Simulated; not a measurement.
# The 2H-TaSSe monolayer between two gates

Aim: charge, voltage and capacitance of the 2H-TaSSe monolayer in a field-effect set-up.

Method: plane-wave DFT, PBEsol-D3(BJ), built-in PAW.

## 1. Starting point

The cell holds 3 atoms: 1 Se, 1 Ta and 1 S. Cell: a = 3.405 Å, b = 3.405 Å, c = 38.225 Å, α = 90.0°, β = 90.0°, γ = 120.0°. Vacuum lies along c.

## 2. Relaxation

The starting cell is a guess, so the in-plane lattice and the atoms are relaxed first, with the slab cut off from its images along the normal.

input.yaml reads:

```yaml
crystal:
  lattice:
    - [3.405, 0.0, 0.0]
    - [-1.7025, 2.9488164999, 0.0]
    - [0.0, 0.0, 38.2245384125]
  atoms:
    - { symbol: Se, position: [0.3333333333, 0.6666666667, 0.4525888531] }
    - { symbol: Ta, position: [0.0, 0.0, 0.5028961436], spin: 1.0 }
    - { symbol: S, position: [0.3333333333, 0.6666666667, 0.5474111469] }
  periodic: [true, true, false]
magnetization:
  spin_polarized: true
kpoints:
  mp_grid: { grid: [12, 12, 1] }
hamiltonian:
  xc: pbesol
  dispersion: d3bj
scf:
  occupations: { method: fermi_dirac, width: 0.05 }
  convergence: { dr2_threshold: 1.0e-09 }
relax:
  f_tol: 0.004
  max_steps: 90
  cell: {}
output:
  write_potential: true
  write_density: true
  volumetric_format: npy
```

On the command line:

```
$ dft run input.yaml --threads 4 --pin off --max-ram 6144MiB --backend cpu --events-out ev --progress --plain --runs-dir out
```

Numbers of over 12 decimals in the logs are rounded to 6 here.

Log:

```text
Warning: relax.cell: scf.convergence.dr2_threshold = 1e-9 eV is looser than the 1.6161350882e-10 eV advised for a relaxation that steers and ends on the stress (1e-10 eV for each atom of the cell: 3, times the square of relax.cell.stress_2d_tol = 0.05 N/m over 13.6 Å (the atoms' height at the walk's start and 5 Å past either face), 3.670e-2 GPa, over a crystal's default 0.05). What an SCF threshold leaves in a stress goes as its square root, and in the free energy as the threshold itself, and one threshold admits the most on a small cell: [figures from the program's tests cut] Set scf.convergence.dr2_threshold to 1.6161350882e-10 eV or tighter. [rest of the remark cut]
Engine: dft, x86_64-unknown-linux-gnu
Pseudopotentials: kind: paw
Pseudopotential: Se, paw, valence charge 16, recommended cutoff 420 eV (normal), Se.paw
Pseudopotential: Ta, paw, valence charge 13, recommended cutoff 420 eV (normal), Ta.paw
Pseudopotential: S, paw, valence charge 6, recommended cutoff 420 eV (normal), S.paw
Functional definition: PBEsol
  exchange = pbesol_x
  correlation = pbesol_c
Crystal: 3 atoms, lattice volume = 383.802 Å³
Basis set: ecut = 420 eV, 7495 PW (Γ), exchange–correlation on 48×48×512 points (8 copies of the dense FFT grid, shifted against one another)
Bands: 22, of which v1, the nominal top of the filled ones, is band 18 counted from 1 (17 counted from 0)
Symmetry: 6 space group operations
Space group: P3m1 (ITA 156), of the structure as read, at distance tolerance 7.3e-5 Å
Magnetic group: BNS 156.49 (UNI 1279), of the structure as read, at distance tolerance 7.3e-5 Å
k-points: 19 of 144 (time reversal used)
Non-local potential: Se, projectors of the file, l = 0: 2, l = 1: 2, l = 2: 3, l = 3: 1
Non-local potential: Ta, projectors of the file, l = 0: 3, l = 1: 2, l = 2: 2, l = 3: 1
Non-local potential: S, projectors of the file, l = 0: 2, l = 1: 2, l = 2: 2
PAW form: soft (Blöchl's): semilocal exchange-correlation on the pseudo side does not see the compensation charge
PAW frozen core: Se, regenerated for the run's functional, and the local potential with it (the file was generated under x = pbe(κ = 0.804, μ = 0.219515), c = pbe(β = 0.066725))
PAW frozen core: Ta, regenerated for the run's functional, and the local potential with it (the file was generated under x = pbe(κ = 0.804, μ = 0.219515), c = pbe(β = 0.066725))
PAW frozen core: S, regenerated for the run's functional, and the local potential with it (the file was generated under x = pbe(κ = 0.804, μ = 0.219515), c = pbe(β = 0.066725))
PAW one-centre angular grid: Se, 590 points (default); XC on 64 Gauss nodes
PAW one-centre angular grid: Ta, 590 points (default); XC on 64 Gauss nodes
PAW one-centre angular grid: S, 110 points (default); XC on 64 Gauss nodes
Initial density: superposition of atomic densities (neutral atoms: chi_scale 0, normalization atom)
Starting moments: Σ|m| = 1 μB on 1 of 3 sites
Initial wavefunctions: pseudopotential atomic-orbital guess
Functional: x = pbesol(κ = 0.804, μ = 0.123457), c = pbesol(β = 0.046)
SCF iter   1: F=—  HF=-16118.956169 eV  |F-HF|=—  |Δ(HF+E_count)|=         —  Δρ=9.39e-3 (↑9.39e-3 ↓7.58e-3)  dr2=1.54e0  dr2_m=2.80e-2  M=0.704 μB ∫|m|=0.783 μB  β_m=0.30  ethr=3.10e-3  ⟨swp⟩=15.2  Hψ=6611  notcnv=0
Mixer restart at iter 1: flushing history
preconditioner: auto → LDOS  [metal: Δε(μ)=0.094 eV  Ē_g=8.138 eV  σ=0.050 eV  W_gap=0.42  n_scr=22 (ndim 8)  ℏωp=7.8 eV  f_vac=0.797  D(μ)=1.53/eV (n_scr^D=10)]
spin=Collinear: LDOS preconditioning applied to the charge; magnetization (m = ρ↑ − ρ↓) channel mixes plain (no charge-response kernel on spin).
SCF iter   2: F=—  HF=-16118.628361 eV  |F-HF|=—  |Δ(HF+E_count)|=   3.28e-1  Δρ=6.29e-3 (↑6.29e-3 ↓5.03e-3)  dr2=5.95e-1  dr2_m=1.45e-2  M=0.700 μB ∫|m|=0.764 μB  β_m=0.51  ethr=3.10e-3  ⟨swp⟩=2.8  Hψ=1517  notcnv=0
SCF iter   3: F=—  HF=-16118.502320 eV  |F-HF|=—  |Δ(HF+E_count)|=   1.26e-1  Δρ=1.74e-3 (↑1.74e-3 ↓1.74e-3)  dr2=2.42e-2  dr2_m=1.90e-3  M=0.662 μB ∫|m|=0.695 μB  β_m=0.70  ethr=1.70e-3  ⟨swp⟩=3.7  Hψ=1805  notcnv=0
SCF iter   4: F=—  HF=-16118.515022 eV  |F-HF|=—  |Δ(HF+E_count)|=         —  Δρ=1.32e-3 (↑1.32e-3 ↓8.06e-4)  dr2=5.48e-3  dr2_m=3.45e-3  M=0.537 μB ∫|m|=0.552 μB  β_m=0.70  ethr=6.90e-5  ⟨swp⟩=3.2  Hψ=1933  notcnv=0
SCF iter   5: F=—  HF=-16118.514687 eV  |F-HF|=—  |Δ(HF+E_count)|=   3.35e-4  Δρ=6.39e-4 (↑5.51e-4 ↓6.39e-4)  dr2=3.34e-4  dr2_m=1.20e-3  M=0.492 μB ∫|m|=0.503 μB  β_m=0.85  ethr=1.57e-5  ⟨swp⟩=2.9  Hψ=1623  notcnv=0
SCF iter   6: F=—  HF=-16118.516510 eV  |F-HF|=—  |Δ(HF+E_count)|=   1.82e-3  Δρ=4.43e-4 (↑4.43e-4 ↓3.74e-4)  dr2=4.15e-4  dr2_m=5.49e-4  M=0.408 μB ∫|m|=0.415 μB  β_m=0.91  ethr=9.55e-7  ⟨swp⟩=3.6  Hψ=1943  notcnv=0
SCF iter   7: F=—  HF=-16118.517816 eV  |F-HF|=—  |Δ(HF+E_count)|=   1.31e-3  Δρ=2.57e-4 (↑2.57e-4 ↓2.43e-4)  dr2=9.90e-5  dr2_m=2.09e-4  M=0.310 μB ∫|m|=0.314 μB  β_m=0.84  ethr=9.55e-7  ⟨swp⟩=3.1  Hψ=1886  notcnv=0
SCF iter   8: F=—  HF=-16118.518734 eV  |F-HF|=—  |Δ(HF+E_count)|=   9.18e-4  Δρ=1.30e-4 (↑1.30e-4 ↓1.30e-4)  dr2=3.32e-5  dr2_m=5.41e-5  M=0.194 μB ∫|m|=0.196 μB  β_m=0.82  ethr=2.83e-7  ⟨swp⟩=4.3  Hψ=2150  notcnv=0
SCF iter   9: F=—  HF=-16118.519167 eV  |F-HF|=—  |Δ(HF+E_count)|=   4.33e-4  Δρ=6.00e-5 (↑5.36e-5 ↓6.00e-5)  dr2=3.38e-5  dr2_m=9.56e-6  M=0.063 μB ∫|m|=0.064 μB  β_m=0.99  ethr=9.49e-8  ⟨swp⟩=5.2  Hψ=2468  notcnv=0
SCF iter  10: F=—  HF=-16118.519207 eV  |F-HF|=—  |Δ(HF+E_count)|=   4.03e-5  Δρ=2.39e-5 (↑2.14e-5 ↓2.39e-5)  dr2=1.12e-5  dr2_m=3.52e-7  M=-0.005 μB ∫|m|=0.005 μB  β_m=0.99  ethr=9.49e-8  ⟨swp⟩=3.8  Hψ=1978  notcnv=0
SCF iter  11: F=—  HF=-16118.519207 eV  |F-HF|=—  |Δ(HF+E_count)|=   5.38e-7  Δρ=7.50e-6 (↑6.72e-6 ↓7.50e-6)  dr2=7.16e-7  dr2_m=2.17e-8  M=-0.005 μB ∫|m|=0.005 μB  β_m=0.90  ethr=3.19e-8  ⟨swp⟩=3.1  Hψ=1836  notcnv=0
SCF iter  12: F=—  HF=-16118.519208 eV  |F-HF|=—  |Δ(HF+E_count)|=   5.86e-7  Δρ=2.96e-6 (↑2.94e-6 ↓2.96e-6)  dr2=1.14e-7  dr2_m=8.58e-9  M=-0.001 μB ∫|m|=0.001 μB  β_m=0.82  ethr=2.05e-9  ⟨swp⟩=3.7  Hψ=2025  notcnv=0
SCF iter  13: F=—  HF=-16118.519208 eV  |F-HF|=—  |Δ(HF+E_count)|=   2.02e-7  Δρ=1.10e-6 (↑1.10e-6 ↓9.69e-7)  dr2=9.65e-9  dr2_m=7.85e-10  M=0.001 μB ∫|m|=0.001 μB  β_m=0.84  ethr=3.25e-10  ⟨swp⟩=3.3  Hψ=1922  notcnv=0
SCF iter  14: F=—  HF=-16118.519208 eV  |F-HF|=—  |Δ(HF+E_count)|=   7.21e-8  Δρ=6.26e-7 (↑6.26e-7 ↓5.69e-7)  dr2=9.50e-10  dr2_m=9.27e-10  M=0.001 μB ∫|m|=0.001 μB  β_m=0.84  ethr=2.76e-11  ⟨swp⟩=3.8  Hψ=1855  notcnv=0
[...]
SCF 3 converged in 11 iterations: F = -16119.250237 eV  dr2 = 8.62e-10
relax step   3: F+E_penalty+E_count = -16119.25023678 eV  Δ(F+E_penalty+E_count) = -3.540e-2 eV  max|allowed force component| = 2.151e-1 eV/Å  Δτ_max = 0.0184 Å  P = +0.651 N/m  Ω = 366.168 Å³  energy of the carried Pulay correction = +4.010e-4 eV  fix = [c, alpha, beta]  reactions: c +0.000 N/m  (11 SCF iters, accepted)
[...]
relax step   4: F+E_penalty+E_count = -16119.25240989 eV  Δ(F+E_penalty+E_count) = -2.173e-3 eV  max|allowed force component| = 2.511e-2 eV/Å  Δτ_max = 0.0102 Å  P = -0.018 N/m  Ω = 367.623 Å³  energy of the carried Pulay correction = +3.672e-4 eV  fix = [c, alpha, beta]  reactions: c -0.000 N/m  (11 SCF iters, accepted)
[...]
relax step   5: F+E_penalty+E_count = -16119.25244253 eV  Δ(F+E_penalty+E_count) = -3.264e-5 eV  max|allowed force component| = 2.015e-3 eV/Å  Δτ_max = 0.0017 Å  P = -0.010 N/m  Ω = 367.800 Å³  energy of the carried Pulay correction = +3.631e-4 eV  fix = [c, alpha, beta]  reactions: c -0.000 N/m  (9 SCF iters, accepted)
Initial wavefunctions: pseudopotential atomic-orbital guess (no wavefunctions were taken with the density)
iter 1 solved again at ethr=1.41e-7 eV; its pass at ethr=3.10e-3 eV (dr2=4.94e-5 eV) is discarded
SCF iter   1: F=—  HF=-16119.252065 eV  |F-HF|=—  |Δ(HF+E_count)|=         —  Δρ=8.73e-6 (↑8.72e-6 ↓8.73e-6)  dr2=1.29e-7  dr2_m=1.44e-11  M=-0.000 μB ∫|m|=0.000 μB  β_m=0.65  ethr=1.41e-7  ⟨swp⟩=6.6  Hψ=10900  notcnv=0
preconditioner: auto → Resta (q_TF=auto, 1.843 Å⁻¹)  ε∞=1.8  [insulator: Δε(μ)=0.114 eV  Ē_g=8.663 eV  σ=0.050 eV  W_gap=0.51  n_scr=22 (ndim 8)  ℏωp=8.0 eV  f_vac=0.813  D(μ)=2.29/eV (n_scr^D=12)  ε∞_Penn≈1.8  vacuum switching on, ρ_ref=5.4e-3 e/Å³]
spin=Collinear: Resta preconditioning applied to the charge; magnetization (m = ρ↑ − ρ↓) channel mixes plain (no charge-response kernel on spin).
SCF iter   2: F=—  HF=-16119.252068 eV  |F-HF|=—  |Δ(HF+E_count)|=   3.03e-6  Δρ=3.23e-6 (↑3.22e-6 ↓3.23e-6)  dr2=2.30e-8  dr2_m=7.82e-12  M=-0.000 μB ∫|m|=0.000 μB  β_m=0.52  ethr=3.68e-10  ⟨swp⟩=4.4  Hψ=2367  notcnv=0
SCF iter   3: F=—  HF=-16119.252068 eV  |F-HF|=—  |Δ(HF+E_count)|=   1.94e-8  Δρ=1.35e-6 (↑1.34e-6 ↓1.35e-6)  dr2=1.26e-8  dr2_m=5.63e-12  M=-0.000 μB ∫|m|=0.000 μB  β_m=0.56  ethr=6.57e-11  ⟨swp⟩=2.7  Hψ=1598  notcnv=0
SCF iter   4: F=—  HF=-16119.252068 eV  |F-HF|=—  |Δ(HF+E_count)|=   7.58e-9  Δρ=6.09e-7 (↑6.09e-7 ↓6.09e-7)  dr2=4.90e-8  dr2_m=3.27e-12  M=-0.000 μB ∫|m|=0.000 μB  β_m=0.40  ethr=3.59e-11  ⟨swp⟩=3.0  Hψ=1366  notcnv=0  recentre
SCF iter   5: F=—  HF=-16119.252068 eV  |F-HF|=—  |Δ(HF+E_count)|=   3.89e-9  Δρ=5.13e-7 (↑5.07e-7 ↓5.13e-7)  dr2=2.49e-9  dr2_m=3.13e-12  M=-0.000 μB ∫|m|=0.000 μB  β_m=0.43  ethr=3.59e-11  ⟨swp⟩=2.7  Hψ=1165  notcnv=0
SCF iter   6: F=-16119.252068 eV  HF=-16119.252068 eV  |F-HF|=6.55e-10  |Δ(HF+E_count)|=  3.17e-10  Δρ=1.06e-7 (↑1.04e-7 ↓1.06e-7)  dr2=1.17e-10  dr2_m=9.47e-13  M=-0.000 μB ∫|m|=0.000 μB  ethr=2.86e-12  ⟨swp⟩=13.2  Hψ=6908  notcnv=0
the starting moments were not kept: the SCF closed with an absolute magnetisation of 6.5e-6 μB, where they sum to 1 μB in size (1 site). That is at most 0.1 of that sum. Measured as dr2_m measures the in/out step, that magnetisation stands 5.4e-12 eV from none, at or under the dr2_threshold of 1.0e-9 eV: it is no larger than a step whose dr2_m would equal this threshold.
SCF 6 converged in 6 iterations: F = -16119.252068 eV  dr2 = 1.17e-10
relax step   6: F+E_penalty+E_count = -16119.25206760 eV  Δ(F+E_penalty+E_count) = +3.749e-4 eV  max|allowed force component| = 2.024e-3 eV/Å  Δτ_max = 0.0000 Å  P = -0.011 N/m  Ω = 367.800 Å³  fix = [c, alpha, beta]  reactions: c -0.000 N/m  stress off target by 1.09e-2 N/m on what of the cell is left free  SCF on the basis re-selected at this cell (its energy is not comparable with the rows above)  (6 SCF iters)
basis re-selected at this cell: Δ(F+E_penalty+E_count) = +3.749e-4 eV, ΔP = -0.001 N/m vs the last step (what re-selecting the basis moved, of the pressure what is left beyond the Pulay correction that the steps carried, after the strain that the cell walked since its last selection, with what the two solves' SCF thresholds leave and, on support functions, any second-order correction that the steps lacked; it is no m [...]
WARN: The output density's exchange-correlation potential varies sharply where the density is thin. Do not read a vacuum level from v_tot or v_xc, or from such a field of the output density. On a cell that repeats whose density bears no net charge and no dipole along the vacuum's axis use v_es (v_loc + v_h of the components); under efield.dipole_correction with no amplitude use v_es + v_field, which holds any externa [...]
SCF converged after 6 iterations
Magnetization: -0.0000 μB (17.5000 up, 17.5000 down)
Absolute magnetization: 0.0000 μB (∫|ρ↑−ρ↓|, with the PAW one-centre terms)
Spin contamination: 0.0000 ħ² per cell (⟨S²⟩ above its minimum at these occupations)
Per-site moments (μB) at R_I (Å): [(-1.2936640517511811e-7, 1.065012), (-2.693476419844011e-6, 1.008820), (-3.36385911362293e-7, 1.008820)]
Free energy (F): -16119.252068 eV
Harris-Foulkes:  -16119.252068 eV  (|F-HF|=6.55e-10)
Internal energy: -16119.232537 eV  (E = F + TS)
E sigma→0 (E₀):  -16119.242302 eV
Entropy (-TS):   -0.019530 eV (-6.510 meV/atom)
Fermi energy:    -5.617684 eV
--- Per-component energies (eV) ---
  E_band       = -1096.911870
  E_kinetic    = 593.781209
  E_local      = -95917.490299  (includes V_loc(G=0)·N_el)
  E_nonlocal   = -546.969309
  E_hartree    = 47533.424427
  E_xc         = -417.533715
  E_vxc        = -390.631878  (∫ρ·V_xc dr)
  E_paw        = -10724.581742  (= ΣΔE_a)
  E_vpaw       = 97.550049  (= ΣTr[D̂ρ^β])
  E_aug_tail   = -0.000434  (compensation charges beyond the density's cutoff)
  E_ewald      = 43359.625628
  E_disp       = -0.772348  (pairwise vdW)
  E_core_change = 1.284046  (= ΣΔE_core)
  E_smearing   = -0.019530  (= −TS)
  E_closure    = -0.000000  (closes the sum)
  Σ components = -16119.252068   (vs F -16119.252068, Δ=0.00e0)
--- Forces (eV/Å), atoms counted from 1 ---
  atom   1  Se     0.00000000    -0.00000000    -0.00159632
  atom   2  Ta    -0.00000000    -0.00000000     0.00202359
  atom   3  S      0.00000000    -0.00000000    -0.00042998
  max |Σ_I F_I| component: 2.72e-6 eV/Å
--- 2D stress c σ (N/m, compression-positive) ---
       -0.010868       0.000000      -0.000000
        0.000000      -0.010868       0.000000
       -0.000000       0.000000      -0.000000
  P = ½ c Tr σ = -0.0109 N/m
--- Band table (eV; the first three rows and the last of 38) ---
  k-point 0 ↑: bands = [... 14 lower, -7.3791, -6.3973, -6.3973, -4.7824, -2.2162, -2.2162, -2.0929, -2.0929]
  k-point 1 ↑: bands = [... 14 lower, -7.5019, -6.5339, -6.4919, -4.8577, -2.4535, -2.2624, -2.1870, -1.9985]
  k-point 2 ↑: bands = [... 14 lower, -7.8671, -6.7763, -6.7040, -5.1695, -2.8233, -2.3684, -2.2274, -1.5046]
  k-point 18 ↓: bands = [... 14 lower, -9.0745, -8.4628, -7.4201, -4.9557, -3.2090, -1.6348, -0.9972, 0.2970]
  the weakly bound empty levels are not read free of the cell's end (no_gap_told)
--- Relaxed structure (5 steps of the walk, 5 accepted, 1 SCFs on fresh bases) ---
  F+E_penalty+E_count = -16119.25206760 eV   max|allowed force component| = 2.024e-3 eV/Å   (the final SCF, on the basis selected at the relaxed cell)
  cell:  # Å, volume = 367.8003 Å³
    - [3.333263, 0.0, 0]
    - [-1.666632, 2.886690, 0]
    - [0, 0, 38.2245384125]
  atoms:
    - { symbol: Se, position: [0.333333, 0.666667, 0.457787] }
    - { symbol: Ta, position: [-1.1793927687668023e-19, -3.700743415524895e-17, 0.502814] }
    - { symbol: S, position: [0.333333, 0.666667, 0.542295] }
```

Elapsed: 40 s, on 4 threads of Intel Xeon Platinum 8488C (Sapphire Rapids), shared host; peak memory 0.9 GiB; 2.6 min of CPU time.

The steps of the relaxation:

```
step  energy less that of the first step (eV)  largest force component (eV/Å)  volume (Å³)
   1                                   0.0000                          2.8817       383.80
   2                                  -0.6956                          0.5824       379.82
   3                                  -0.7310                          0.2151       366.17
   4                                  -0.7332                          0.0251       367.62
   5                                  -0.7332                          0.0020       367.80
  6*                                  -0.7329                          0.0020       367.80
```

Relaxation steps marked * repeat the geometry before them on a plane-wave basis chosen anew for their cell, so energy and pressure can jump there.

Forces are held to the 6 operations that the run works with; a distortion that breaks them can't arise in this run.

```csv
cell as run,before,after,change
a (Å),3.405,3.333,-2.1 %
b (Å),3.405,3.333,-2.1 %
```

The atoms that moved most (Å, along periodic axes as changes of fractional coordinates times the final cell, across vacuum about the mean position):

```
atom     dx     dy      dz  length
 Se1  0.000  0.000   0.199   0.199
  S3  0.000  0.000  -0.196   0.196
```

The relaxed structure:

```
Se Ta S
1.0
     3.33326    0.00000    0.00000
    -1.66663    2.88669    0.00000
     0.00000    0.00000   38.22454
Se Ta S
1 1 1
Direct
  0.33333 0.66667 0.45779
  0.00000 0.00000 0.50281
  0.33333 0.66667 0.54230
```

Numbers from this step:

```
energy at zero smearing : -16119.2423 eV
```

The lattice constant a goes from 3.405 to 3.333 Å.

[end of part 1 of 3]

[Logs are printed without paths, hosts, clocks, repeated set-up lines and the standing remarks that a program may print on its own settings, such as how far it seeks lower states.]

[Hosts, paths, dates, database ids (printed as entryN), source tags and the programs' standing remarks are cut or masked in the printed files.]

[Maps of the electrostatic potential energy from the program leave out the sawtooth potential of an applied field or a dipole correction, so their vacuum need not be flat; planar profiles and work functions include it.]
